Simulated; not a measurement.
# AlCl3 monolayer in a perpendicular field, part 3 of 3

Wanted: the out-of-plane response of the AlCl3 monolayer. A positive field points along +c.

Plane-wave DFT, PBE-D3(BJ), built-in PAW.

So far. Step 8 (Atoms held, field 0.3 V/Å): The dipole is 0.196 e·Å, and the gap 5.509 eV.

## 9. Response, atoms held

This step: plane-wave DFT, PBE-D3(BJ), built-in PAW; response to a field along the normal, atoms held.

The dipoles give the slope, and the difference of two potentials shows where the field is screened.

Numbers from this step:

```yaml
equivalent_conductor_thickness_p_eps_0ae: 3.846 Å
distance_between_the_outer_atoms: 2.669 Å
```

The dipole of the cell by applied field:

| applied field (V/Å) | dipole of the cell (e·Å) |
| --- | --- |
| -0.050 | -0.0326 |
| 0.000 | 0 |
| 0.050 | 0.0326 |
| 0.100 | 0.0652 |
| 0.200 | 0.130 |
| 0.300 | 0.196 |

Local field over the applied field, running mean. From the potentials at -0.05 and 0.05 V/Å; running mean over 2.5 Å. Table of local field over applied field by z:

z (Å), local field over applied field and a bar from the least value:
```
     4.02      1.000 ##############################
     4.45      1.000 ##############################
     4.88      0.999 ##############################
     5.31      0.997 ##############################
     5.74      0.992 ##############################
     6.17      0.977 #############################
     6.60      0.940 ############################
     7.03      0.863 #########################
     7.46      0.742 ####################
     7.89      0.598 ##############
     8.33      0.454 #########
     8.76      0.341 ####
     9.19      0.277 ##
     9.62      0.249 #
    10.05      0.234 
    10.62      0.234 
    11.05      0.249 #
    11.48      0.277 ##
    11.91      0.341 ####
    12.34      0.454 #########
    12.77      0.598 ##############
    13.21      0.742 ####################
    13.64      0.863 #########################
    14.07      0.940 ############################
    14.50      0.977 #############################
    14.93      0.992 ##############################
    15.36      0.997 ##############################
    15.79      0.999 ##############################
    16.22      1.000 ##############################
    16.65      1.000 ##############################
```

Electrons, planar mean, per unit field. Table of induced electron density by z:

| z (Å) | induced electron density (e/Å³ per V/Å) |
| --- | --- |
| 4.02 | 2.7e-7 |
| 4.45 | 9.0e-7 |
| 4.88 | 2.9e-6 |
| 5.31 | 9.6e-6 |
| 5.74 | 3.0e-5 |
| 6.17 | 9.2e-5 |
| 6.60 | 2.7e-4 |
| 7.03 | 7.1e-4 |
| 7.46 | 0.00171 |
| 7.89 | 0.00328 |
| 8.33 | 0.00350 |
| 8.76 | 0.00153 |
| 9.19 | 2.6e-4 |
| 9.62 | -0.00183 |
| 10.05 | -0.00202 |
| 10.62 | 0.00202 |
| 11.05 | 0.00183 |
| 11.48 | -2.6e-4 |
| 11.91 | -0.00153 |
| 12.34 | -0.00350 |
| 12.77 | -0.00328 |
| 13.21 | -0.00171 |
| 13.64 | -7.1e-4 |
| 14.07 | -2.7e-4 |
| 14.50 | -9.2e-5 |
| 14.93 | -3.0e-5 |
| 15.36 | -9.6e-6 |
| 15.79 | -2.9e-6 |
| 16.22 | -9.0e-7 |
| 16.65 | -2.7e-7 |

The smaller of the gaps on the path and on the k-mesh, counted as 0 under 0.03 eV; in a wide-gap layer a fall can come from a state in the tilted vacuum. Table of gap by applied field:

| applied field (V/Å) | gap (eV) |
| --- | --- |
| -0.050 | 5.52 |
| 0.000 | 5.53 |
| 0.050 | 5.52 |
| 0.100 | 5.52 |
| 0.200 | 5.52 |
| 0.300 | 5.51 |

By hand: between -0.05 and 0.05 V/Å the dipole changes by 0.06518 e·Å, a slope of 0.6518 e·Å²/V. A perfect conductor of thickness t has p = ε₀AEt, so t = 180.95 × 0.6518 / 30.667 = 3.85 Å (e/ε₀ = 180.95 V·Å, A in Å²).

The induced dipole is that of a conductor 3.85 Å thick.

## 10. The same run with other settings

This step: plane-wave DFT, PBE-D3(BJ), built-in PAW.

A run with a changed input: it repeats the earlier run at 0.05 V/Å with kpoints.mp_grid.grid from [12, 12, 1] to [15, 15, 1], scf.occupations.width from 0.05 removed and scf.occupations.method from fermi_dirac to tetrahedron.

File input.yaml:

```yaml
crystal:
  lattice:
    - [5.9507208069, 0.0, 0.0]
    - [-2.9753604034, 5.1534753896, 0.0]
    - [0.0, 0.0, 20.6694277501]
  atoms:
    - { symbol: Cl, position: [0.642062547, 0.0, 0.4354256977] }
    - { symbol: Cl, position: [0.0, 0.642062547, 0.4354256977] }
    - { symbol: Cl, position: [0.357937453, 0.357937453, 0.4354256977] }
    - { symbol: Al, position: [0.3333333333, 0.6666666667, 0.5] }
    - { symbol: Al, position: [0.6666666667, 0.3333333333, 0.5] }
    - { symbol: Cl, position: [0.357937453, 0.0, 0.5645743023] }
    - { symbol: Cl, position: [0.0, 0.357937453, 0.5645743023] }
    - { symbol: Cl, position: [0.642062547, 0.642062547, 0.5645743023] }
kpoints:
  mp_grid: { grid: [15, 15, 1] }
  band_path:
    path: [[0, 0, 0], [0.5, 0, 0], [0.33333333, 0.33333333, 0], [0, 0, 0]]
    npoints: 16
hamiltonian:
  xc: pbe
  dispersion: d3bj
scf:
  occupations: { method: tetrahedron }
  convergence: { dr2_threshold: 1.0e-10 }
efield:
  axis: 3
  dipole_correction: true
  ramp_position: 0.97
  ramp_width: 0.06
  amplitude: 0.05
output:
  write_potential: true
  write_density: true
  volumetric_format: npy
```

Launch:

```console
dft run input.yaml --threads 2 --pin off --max-ram 3072MiB --backend cpu --events-out ev --progress --plain --runs-dir out
```

Numbers of over 12 decimals in the logs are rounded to 6 here.

What it wrote:

```text
[...]
Crystal: 8 atoms, lattice volume = 633.867 Å³
Basis set: ecut = 420 eV, 12333 PW (Γ)
Bands: 32, of which v1, the nominal top of the filled ones, is band 24 counted from 1 (23 counted from 0)
Symmetry: 6 space group operations
k-points: 27 of 225 (time reversal used)
[...]
SCF iter   1: F=—  HF=-7566.067249 eV  |F-HF|=—  |Δ(HF+E_count)|=         —  Δρ=1.77e-2  dr2=2.44e0  ethr=3.10e-3  p=0.038 e·Å  D=1.10e-2 V/Å  ΔV_dip=-0.23 eV  dr2_dipole=5.76e-5  V_vac-E_F(+/−)=9.20/8.49 eV  ⟨swp⟩=11.6  Hψ=6018  notcnv=0
[...]
SCF iter  11: F=-7565.362157 eV  HF=-7565.362157 eV  |F-HF|=9.09e-13  |Δ(HF+E_count)|=  1.68e-10  Δρ=4.23e-8  dr2=1.95e-11  ethr=1.00e-12  p=0.033 e·Å  D=9.30e-3 V/Å  ΔV_dip=-0.19 eV  dr2_dipole=1.53e-16  V_vac-E_F(+/−)=8.27/7.52 eV  ⟨swp⟩=10.3  Hψ=3175  notcnv=0
SCF 1 converged in 11 iterations: F = -7565.362157 eV  dr2 = 1.95e-11
[...]
SCF converged after 11 iterations
Stability not checked: this state was not tested for a lower state beside it, because cold or Methfessel-Paxton smearing, or corrected tetrahedra, fill the levels in a way that the test cannot read (fill_not_monotonic; see scf.lower_state_search)
Free energy (F): -7565.362157 eV
[...]
Internal energy: -7565.362157 eV  (E = F + TS)
E sigma→0 (E₀):  -7565.362157 eV
Fermi energy:    -5.151199 eV
Dipole field:    D = 0.009304 V/Å  (p = 0.032591 e·Å, saw-weighted, corrected)
Work function:   not extracted (applied field tilts the vacuum); planar V_es + V_field profile in the machine report
[...]
--- Band table (eV; the first three rows and the last of 27) ---
  k-point 0: bands = [... 20 lower, -5.2962, -5.2962, -5.1960, -5.1960, 0.4362, 0.5242, 2.0653, 2.3620, ... 4 higher]
  k-point 1: bands = [... 20 lower, -5.3397, -5.3293, -5.2213, -5.1855, 0.4466, 0.5634, 2.1145, 2.3752, ... 4 higher]
  k-point 2: bands = [... 20 lower, -5.4932, -5.3797, -5.2595, -5.1862, 0.4731, 0.6640, 2.2360, 2.4062, ... 4 higher]
  k-point 26: bands = [... 20 lower, -5.7171, -5.4339, -5.2372, -5.2372, 0.5319, 0.5319, 2.4871, 2.4871, ... 4 higher]
```

The job ended after 42 s (2 threads of Arm Neoverse V2, shared host; peak memory 1 GiB).

Numbers from this step:

```yaml
gap_on_the_k_mesh: 5.533 eV
dipole_along_the_normal: 0.03259 e·Å
gap_along_the_path: 5.525 eV
smallest_direct_gap_along_the_path: 5.525 eV
gap_the_smaller_of_path_and_mesh: 5.525 eV
```

Electronic bands along the path, in eV, zero at the Fermi level:

| point | band 21 | band 22 | band 23 | band 24 | band 25 | band 26 | band 27 | band 28 |
| --- | --- | --- | --- | --- | --- | --- | --- | --- |
| Γ | -0.14 | -0.14 | -0.04 | -0.04 | 5.59 | 5.68 | 7.22 | 7.51 |
| halfway | -0.47 | -0.22 | -0.18 | -0.10 | 5.66 | 6.01 | 7.52 | 7.73 |
| M | -0.53 | -0.43 | -0.24 | 0.00 | 5.53 | 6.15 | 7.89 | 7.92 |
| halfway | -0.56 | -0.31 | -0.21 | -0.01 | 5.57 | 5.94 | 7.72 | 7.80 |
| K | -0.57 | -0.28 | -0.09 | -0.09 | 5.68 | 5.68 | 7.64 | 7.64 |
| halfway | -0.41 | -0.34 | -0.19 | -0.04 | 5.68 | 5.99 | 7.45 | 7.88 |
| Γ | -0.14 | -0.14 | -0.04 | -0.04 | 5.59 | 5.68 | 7.22 | 7.51 |

| quantity | this run | earlier run | difference |
| --- | --- | --- | --- |
| dipole along the normal (e·Å) | 0.03259 | 0.03259 | -4.1e-7 |
| gap along the path (eV) | 5.525 | 5.525 | 2.0e-6 |
| smallest direct gap along the path (eV) | 5.525 | 5.525 | 2.0e-6 |
| gap on the k-mesh (eV) | 5.533 | 5.525 | 0.0080 |

Nothing in the table moves by 0.01 in its unit (for the dipole 0.5 % and 5e-5 e·Å).

## 11. The same run with other settings: scf.mixing.algorithm = "anderson" and scf.mixing.beta = 0.5

Another changed input: it repeats the earlier run at 0.05 V/Å with scf.mixing.algorithm to anderson and scf.mixing.beta to 0.5.

input.yaml: that of step 10 with these lines changed.

```diff
@@ -15,3 +15,3 @@
 kpoints:
-  mp_grid: { grid: [15, 15, 1] }
+  mp_grid: { grid: [12, 12, 1] }
   band_path:
@@ -23,4 +23,5 @@
 scf:
-  occupations: { method: tetrahedron }
+  occupations: { method: fermi_dirac, width: 0.05 }
   convergence: { dr2_threshold: 1.0e-10 }
+  mixing: { algorithm: anderson, beta: 0.5 }
 efield:
```

What it wrote:

```text
[...]
Crystal: 8 atoms, lattice volume = 633.867 Å³
Basis set: ecut = 420 eV, 12333 PW (Γ)
Bands: 32, of which v1, the nominal top of the filled ones, is band 24 counted from 1 (23 counted from 0)
Symmetry: 6 space group operations
k-points: 19 of 144 (time reversal used)
[...]
SCF iter   1: F=—  HF=-7566.067061 eV  |F-HF|=—  |Δ(HF+E_count)|=         —  Δρ=1.77e-2  dr2=2.44e0  ethr=3.10e-3  p=0.038 e·Å  D=1.10e-2 V/Å  ΔV_dip=-0.23 eV  dr2_dipole=5.83e-5  V_vac-E_F(+/−)=6.14/5.43 eV  ⟨swp⟩=11.2  Hψ=4208  notcnv=0  defer=3
[...]
SCF iter  11: F=-7565.362155 eV  HF=-7565.362155 eV  |F-HF|=3.55e-11  |Δ(HF+E_count)|=  3.62e-10  Δρ=1.13e-7  dr2=3.44e-11  ethr=1.00e-12  p=0.033 e·Å  D=9.30e-3 V/Å  ΔV_dip=-0.19 eV  dr2_dipole=7.62e-16  V_vac-E_F(+/−)=5.48/4.74 eV  ⟨swp⟩=16.6  Hψ=2641  notcnv=0
SCF 1 converged in 11 iterations: F = -7565.362155 eV  dr2 = 3.44e-11
[...]
SCF converged after 11 iterations
[...]
Free energy (F): -7565.362155 eV
[...]
Internal energy: -7565.362155 eV  (E = F + TS)
E sigma→0 (E₀):  -7565.362155 eV
Fermi energy:    -2.367921 eV
Dipole field:    D = 0.009304 V/Å  (p = 0.032591 e·Å, saw-weighted, corrected)
Work function:   not extracted (applied field tilts the vacuum); planar V_es + V_field profile in the machine report
[...]
--- Band table (eV; the first three rows and the last of 19) ---
  k-point 0: bands = [... 20 lower, -5.2962, -5.2962, -5.1960, -5.1960, 0.4362, 0.5242, 2.0653, 2.3620, ... 4 higher]
  k-point 1: bands = [... 20 lower, -5.3674, -5.3430, -5.2311, -5.1833, 0.4521, 0.5842, 2.1404, 2.3818, ... 4 higher]
  k-point 2: bands = [... 20 lower, -5.6046, -5.3938, -5.2789, -5.1969, 0.4882, 0.7244, 2.2956, 2.4319, ... 4 higher]
  k-point 18: bands = [... 20 lower, -5.7171, -5.4339, -5.2372, -5.2372, 0.5319, 0.5319, 2.4871, 2.4871, ... 4 higher]
```

It took 36 s on 2 threads; peak memory 0.89 GiB.

This step gave:

- gap on the k-mesh: 5.525 eV

Electronic bands along the path, in eV, zero at the Fermi level of the run, which the smearing sets inside the gap:

| point | band 21 | band 22 | band 23 | band 24 | band 25 | band 26 | band 27 | band 28 |
| --- | --- | --- | --- | --- | --- | --- | --- | --- |
| Γ | -2.93 | -2.93 | -2.83 | -2.83 | 2.80 | 2.89 | 4.43 | 4.73 |
| halfway | -3.25 | -3.01 | -2.97 | -2.88 | 2.88 | 3.23 | 4.73 | 4.95 |
| M | -3.31 | -3.21 | -3.03 | -2.78 | 2.74 | 3.36 | 5.11 | 5.14 |
| halfway | -3.34 | -3.10 | -2.99 | -2.80 | 2.79 | 3.15 | 4.93 | 5.02 |
| K | -3.35 | -3.07 | -2.87 | -2.87 | 2.90 | 2.90 | 4.86 | 4.86 |
| halfway | -3.20 | -3.12 | -2.97 | -2.83 | 2.90 | 3.21 | 4.66 | 5.09 |
| Γ | -2.93 | -2.93 | -2.83 | -2.83 | 2.80 | 2.89 | 4.43 | 4.73 |

| quantity | this run | earlier run | difference |
| --- | --- | --- | --- |
| dipole along the normal (e·Å) | 0.03259 | 0.03259 | -4.8e-7 |
| gap along the path (eV) | 5.525 | 5.525 | 2.0e-6 |
| smallest direct gap along the path (eV) | 5.525 | 5.525 | 2.0e-6 |
| gap on the k-mesh (eV) | 5.525 | 5.525 | 5.9e-7 |

Nothing in the table moves by 0.01 in its unit (for the dipole 0.5 % and 5e-5 e·Å).

## 12. What came out

| Property | Result |
| --- | --- |
| gap without field | 5.53 eV |
| ionisation energy, upper face | 7.91 eV |
| electron affinity, upper face | 2.38 eV |
| equivalent conductor thickness, atoms held | 3.85 Å |

What this shows: The induced dipole equals that of a perfect conductor 3.85 Å thick, while the outer atoms lie 2.67 Å apart; an out-of-plane ε follows only once a thickness t is chosen, by 1 − 1/ε = 3.85 Å / t. The gap goes from 5.53 eV to 5.51 eV at 0.3 V/Å. Semilocal functionals give gaps that are too small, and excitons are not included.

[Logs are printed without paths, hosts, clocks, repeated set-up lines and the standing remarks that a program may print on its own settings, such as how far it seeks lower states.]

[Hosts, paths, dates, database ids (printed as entryN), source tags and the programs' standing remarks are cut or masked in the printed files.]

[Maps of the electrostatic potential energy from the program leave out the sawtooth potential of an applied field or a dipole correction, so their vacuum need not be flat; planar profiles and work functions include it.]
